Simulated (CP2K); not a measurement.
# Core excitations of 2-methoxythiophene

Aim: the absorption lines of gas-phase 2-methoxythiophene (S L₂,₃ edge), atom by atom, and how they depend on functional, basis and the core-level correction.

Main program and level: CP2K 2026.2; linear-response TDDFT with core-valence separation, all-electron GAPW.

This is a report of a sequence of runs, with most program output left out.

### Step 1. The structure

Bond lengths: C1–O2 1.420 Å, O2–C3 1.339 Å, C3–C4 1.384 Å, C4–C5 1.426 Å, C5–C6 1.375 Å, C3–S7 1.719 Å, C6–S7 1.708 Å, C1–H8 1.094 Å, C1–H9 1.095 Å, C1–H10 1.095 Å, C4–H11 1.082 Å, C5–H12 1.083 Å, C6–H13 1.081 Å. Angles: C1–O2–C3 116.5°, O2–C1–H8 108.0°, O2–C1–H9 111.0°, O2–C1–H10 111.0°, H8–C1–H9 108.0°, H8–C1–H10 108.0°, H9–C1–H10 110.7°, O2–C3–C4 131.7°, O2–C3–S7 117.8°, C4–C3–S7 110.5°, C3–C4–C5 113.0°, C3–C4–H11 123.7°, C5–C4–H11 123.3°, C4–C5–C6 111.8°.

### Step 2. Geometry

The start structure is a rough guess, built from the bonding pattern.

File run.inp:

```
&GLOBAL
  PROJECT mol
  RUN_TYPE GEO_OPT
  PRINT_LEVEL LOW
  PREFERRED_DIAG_LIBRARY SCALAPACK
&END GLOBAL
&MOTION
  &GEO_OPT
    OPTIMIZER BFGS
    MAX_ITER 60
    MAX_FORCE 6.0E-4
    MAX_DR 6.0E-3
    RMS_DR 3.0E-3
  &END GEO_OPT
&END MOTION
&FORCE_EVAL
  &DFT
    BASIS_SET_FILE_NAME BASIS_MOLOPT_UZH
    POTENTIAL_FILE_NAME POTENTIAL_UZH
    CHARGE 0
    &MGRID
      CUTOFF 320
      REL_CUTOFF 40
    &END MGRID
    &SCF
      EPS_SCF 1.0E-6
      MAX_SCF 60
    &END SCF
    &XC
      &XC_FUNCTIONAL PBE
      &END XC_FUNCTIONAL
    &END XC
  &END DFT
  &SUBSYS
    &CELL
      ABC 14 14 14
      PERIODIC XYZ
    &END CELL
    &TOPOLOGY
      &CENTER_COORDINATES
      &END CENTER_COORDINATES
    &END TOPOLOGY
    &COORD
      C    -2.353100   -0.039200    0.149000
      O    -1.349400   -1.042300    0.086200
      C    -0.082400   -0.616000    0.005700
      C     0.459500    0.657100   -0.029600
      C     1.883100    0.655000   -0.119700
      C     2.391700   -0.621900   -0.151000
      S     1.159600   -1.801500   -0.072100
      H    -3.325600   -0.536500    0.211000
      H    -2.346600    0.579700   -0.754600
      H    -2.232700    0.581000    1.043700
      H    -0.131800    1.562500    0.007200
      H     2.499300    1.544800   -0.159400
      H     3.428300   -0.922500   -0.216400
    &END COORD
    &KIND C
      BASIS_SET TZV2P-MOLOPT-PBE-GTH-q4
      POTENTIAL GTH-PBE-q4
    &END KIND
    &KIND O
      BASIS_SET TZV2P-MOLOPT-PBE-GTH-q6
      POTENTIAL GTH-PBE-q6
    &END KIND
    &KIND S
      BASIS_SET TZV2P-MOLOPT-PBE-GTH-q6
      POTENTIAL GTH-PBE-q6
    &END KIND
    &KIND H
      BASIS_SET TZV2P-MOLOPT-PBE-GTH-q1
      POTENTIAL GTH-PBE-q1
    &END KIND
  &END SUBSYS
&END FORCE_EVAL
```

Started as:

```bash
> OMP_NUM_THREADS=2 cp2k.psmp -i run.inp -o run.out
```

Elapsed: 5 min, on 2 threads of Arm Neoverse V1, shared host; peak memory 1.6 GiB; 8.5 min of CPU time.

The optimisation converged. Bond lengths (Å): C1–O2 1.437, O2–C3 1.362, C3–C4 1.380, C3–S7 1.738, C4–C5 1.429, C5–C6 1.372, C6–S7 1.730, C–H 1.085 to 1.101.

### Step 3. S L₂,₃ edge, PBEh(45%), aug-cc-pVDZ

One atom of each bonding pattern is excited: S7 (bonded to 2 C).

File run.inp:

```
&GLOBAL
  PROJECT mol
  RUN_TYPE ENERGY
  PRINT_LEVEL LOW
  PREFERRED_DIAG_LIBRARY SCALAPACK
&END GLOBAL
&FORCE_EVAL
  &DFT
    BASIS_SET_FILE_NAME EMSL_BASIS_SETS
    POTENTIAL_FILE_NAME POTENTIAL
    AUTO_BASIS RI_XAS MEDIUM
    CHARGE 0
    &MGRID
      CUTOFF 300
      REL_CUTOFF 50
      NGRIDS 5
    &END MGRID
    &QS
      METHOD GAPW
    &END QS
    &POISSON
      PERIODIC NONE
      PSOLVER WAVELET
    &END POISSON
    &SCF
      SCF_GUESS ATOMIC
      EPS_SCF 1.0E-07
      MAX_SCF 60
    &END SCF
    &RELATIVISTIC
      METHOD ZORA
      ZORA_TYPE MP
      TRANSFORMATION ATOM
    &END RELATIVISTIC
    &XC
      &XC_FUNCTIONAL
        &HYB_GGA_XC_PBEH
          _BETA 0.45
        &END HYB_GGA_XC_PBEH
      &END XC_FUNCTIONAL
      &HF
        FRACTION 0.45
        &MEMORY
          MAX_MEMORY 4800
        &END MEMORY
      &END HF
    &END XC
    &XAS_TDP
      &DONOR_STATES
        DEFINE_EXCITED BY_INDEX
        ATOM_LIST 7
        STATE_TYPES 2p
        N_SEARCH 11
        LOCALIZE
      &END DONOR_STATES
      TAMM_DANCOFF T
      N_EXCITED 16
      EXCITATIONS RCS_SINGLET
      EXCITATIONS RCS_TRIPLET
      SOC
      GRID S 150 200
      &KERNEL
        RI_REGION 3
        &XC_FUNCTIONAL
          &HYB_GGA_XC_PBEH
            _BETA 0.45
          &END HYB_GGA_XC_PBEH
        &END XC_FUNCTIONAL
        &EXACT_EXCHANGE
          FRACTION 0.45
        &END EXACT_EXCHANGE
      &END KERNEL
    &END XAS_TDP
    &LOCALIZE
    &END LOCALIZE
  &END DFT
  &SUBSYS
    &CELL
      ABC 15 15 15
      PERIODIC NONE
    &END CELL
    &TOPOLOGY
      &CENTER_COORDINATES
      &END CENTER_COORDINATES
    &END TOPOLOGY
    &COORD
      C    -2.354637   -0.036868    0.146241
      O    -1.357791   -1.069175    0.063751
      C    -0.073586   -0.619771   -0.007655
      C     0.439262    0.661016   -0.030378
      C     1.865622    0.653833   -0.109958
      C     2.403067   -0.608000   -0.144388
      S     1.175599   -1.825224   -0.080829
      H    -3.315541   -0.556968    0.209742
      H    -2.329742    0.601271   -0.750730
      H    -2.201160    0.581823    1.043993
      H    -0.166644    1.561677    0.006900
      H     2.469802    1.558265   -0.141598
      H     3.445748   -0.901879   -0.205091
    &END COORD
    &KIND C
      BASIS_SET aug-cc-pVDZ
      POTENTIAL ALL
    &END KIND
    &KIND O
      BASIS_SET aug-cc-pVDZ
      POTENTIAL ALL
    &END KIND
    &KIND S
      BASIS_SET aug-cc-pVDZ
      POTENTIAL ALL
    &END KIND
    &KIND H
      BASIS_SET aug-cc-pVDZ
      POTENTIAL ALL
    &END KIND
  &END SUBSYS
&END FORCE_EVAL
```

The job ended after 2.3 min (2 threads; peak memory 2.9 GiB).

219 basis functions. The leading line of an atom is its first one with 35 % of the strongest within 2.5 eV of its lowest line over the strength cut. The first lines with a strength over 0.0003, states within 0.01 eV together:

| atom | energy (eV) | states | strength, one atom |
| --- | --- | --- | --- |
| S7 (bonded to 2 C) | 164.27 | 2 | 0.0021 |
|  | 164.47 | 1 | 0.0009 |
|  | 164.78 | 2 | 0.0005 |
|  | 164.92 | 1 | 0.0010 |
|  | 165.38 | 1 | 0.0016 |
|  | 165.62 | 1 | 0.0022 |
|  | 165.87 | 2 | 0.0003 |

Broadened with Gaussians of full width 0.5 eV, alike atoms added (oscillator strength per eV; rows of zeros left out):

| E (eV) | sum |
| --- | --- |
| 164.00 | 0.002 |
| 164.25 | 0.005 |
| 164.50 | 0.005 |
| 164.75 | 0.004 |
| 165.00 | 0.003 |
| 165.25 | 0.004 |
| 165.50 | 0.007 |
| 165.75 | 0.007 |
| 166.00 | 0.011 |
| 166.25 | 0.019 |
| 166.50 | 0.019 |
| 166.75 | 0.008 |
| 167.00 | 0.004 |
| 167.25 | 0.014 |
| 167.50 | 0.021 |
| 167.75 | 0.011 |
| 168.00 | 0.005 |
| 168.25 | 0.004 |
| 168.50 | 0.005 |
| 168.75 | 0.005 |
| 169.00 | 0.004 |
| 169.25 | 0.004 |
| 169.50 | 0.003 |
| 169.75 | 0.002 |
| 170.00 | 0.002 |
| 170.25 | 0.001 |

### Step 4. GW2X correction, S L₂,₃ edge

Changed: GW2X switched on. The orbitals of the earlier run with this functional and basis are copied in, so most of the SCF is skipped.

run.inp, as its differences from that of step 3:

```diff
@@ -25,3 +25,3 @@
     &SCF
-      SCF_GUESS ATOMIC
+      SCF_GUESS RESTART
       EPS_SCF 1.0E-07
@@ -72,2 +72,4 @@
       &END KERNEL
+      &GW2X
+      &END GW2X
     &END XAS_TDP
```

Elapsed: 46 s, on 2 threads; peak memory 3 GiB.

The closing ENERGY line (-666.907 Ha) differs from the SCF total energy (-668.867 Ha); it is printed after the GW2X step and isn't used here.

The lowest line over the strength cut lies at 167.31 eV, against 164.27 eV (PBEh(45%), aug-cc-pVDZ).

Core ionisation energies at this level: S7 171.03/171.12/172.17 eV; the 2p½ level lies 1.09 eV above the 2p3/2 pair.

### Step 5. Another functional, S L₂,₃ edge

Changed: functional from PBEh(45%) to PBE0.

run.inp, as its differences from that of step 3:

```diff
@@ -37,3 +37,2 @@
         &HYB_GGA_XC_PBEH
-          _BETA 0.45
         &END HYB_GGA_XC_PBEH
@@ -41,3 +40,3 @@
       &HF
-        FRACTION 0.45
+        FRACTION 0.25
         &MEMORY
@@ -65,3 +64,2 @@
           &HYB_GGA_XC_PBEH
-            _BETA 0.45
           &END HYB_GGA_XC_PBEH
@@ -69,3 +67,3 @@
         &EXACT_EXCHANGE
-          FRACTION 0.45
+          FRACTION 0.25
         &END EXACT_EXCHANGE
```

It took 2.2 min on 2 threads; peak memory 2.9 GiB; 3.9 min of CPU time.

The lowest line over the strength cut lies at 160.58 eV, against 164.27 eV (PBEh(45%), aug-cc-pVDZ).

### Step 6. Another basis, S L₂,₃ edge

Changed: basis from aug-cc-pVDZ to aug-pc-1.

run.inp, as its differences from that of step 3:

```diff
@@ -101,3 +101,3 @@
     &KIND C
-      BASIS_SET aug-cc-pVDZ
+      BASIS_SET aug-pc-1
       POTENTIAL ALL
@@ -105,3 +105,3 @@
     &KIND O
-      BASIS_SET aug-cc-pVDZ
+      BASIS_SET aug-pc-1
       POTENTIAL ALL
@@ -109,3 +109,3 @@
     &KIND S
-      BASIS_SET aug-cc-pVDZ
+      BASIS_SET aug-pc-1
       POTENTIAL ALL
@@ -113,3 +113,3 @@
     &KIND H
-      BASIS_SET aug-cc-pVDZ
+      BASIS_SET aug-pc-1
       POTENTIAL ALL
```

The job ended after 2.2 min (2 threads; peak memory 2.9 GiB).

The lowest line over the strength cut lies at 163.62 eV, against 164.27 eV (PBEh(45%), aug-cc-pVDZ).

| atom | energy (eV) | states | strength, one atom |
| --- | --- | --- | --- |
| S7 (bonded to 2 C) | 163.62 | 1 | 0.0025 |
|  | 163.83 | 1 | 0.0012 |
|  | 164.25 | 2 | 0.0006 |
|  | 164.35 | 1 | 0.0010 |

### Step 7. Another input, S L₂,₃ edge

In this try the input is made faulty on purpose, to show what that does.

run.inp, as its differences from that of step 3:

```diff
@@ -78,3 +78,3 @@
     &CELL
-      ABC 15 15 15
+      ABC 9 9 9
       PERIODIC NONE
```

Elapsed: 82 s, on 2 threads; peak memory 2 GiB; 2.5 min of CPU time.

The input has a fault: the box is far too small for the diffuse states. The lowest line over the strength cut lies at 164.28 eV, against 164.27 eV (PBEh(45%), aug-cc-pVDZ).

| atom | energy (eV) | states | strength, one atom |
| --- | --- | --- | --- |
| S7 (bonded to 2 C) | 164.28 | 2 | 0.0021 |
|  | 164.48 | 1 | 0.0009 |
|  | 164.78 | 2 | 0.0005 |
|  | 164.92 | 1 | 0.0010 |

### Step 8. The S L₂,₃ edge level by level

| level | exact exchange (%) | S7 (eV) |
| --- | --- | --- |
| PBE0 | 25 | 160.7 |
| PBEh(45%) | 45 | 164.4 |
| PBEh(45%) + GW2X | 45 | 167.4 |

First maxima of the broadened partial spectra.

### Step 9. What came out

- S L₂,₃ edge, leading lines, PBEh(45%) + GW2X: S7 169.03 eV

What this shows: Lines are vertical, at one geometry, with no vibrational structure. GW2X ionisation energies and lines can be off by 1 to 2 eV either way, and a good line position may hide errors that cancel. Rydberg lines, and the discretised continuum above threshold, depend on the basis and the box.

[Logs are printed without paths, hosts, clocks, repeated set-up lines and the standing remarks that a program may print on its own settings, such as how far it seeks lower states.]

[Hosts, paths, dates, database ids (printed as entryN), source tags and the programs' standing remarks are cut or masked in the printed files.]
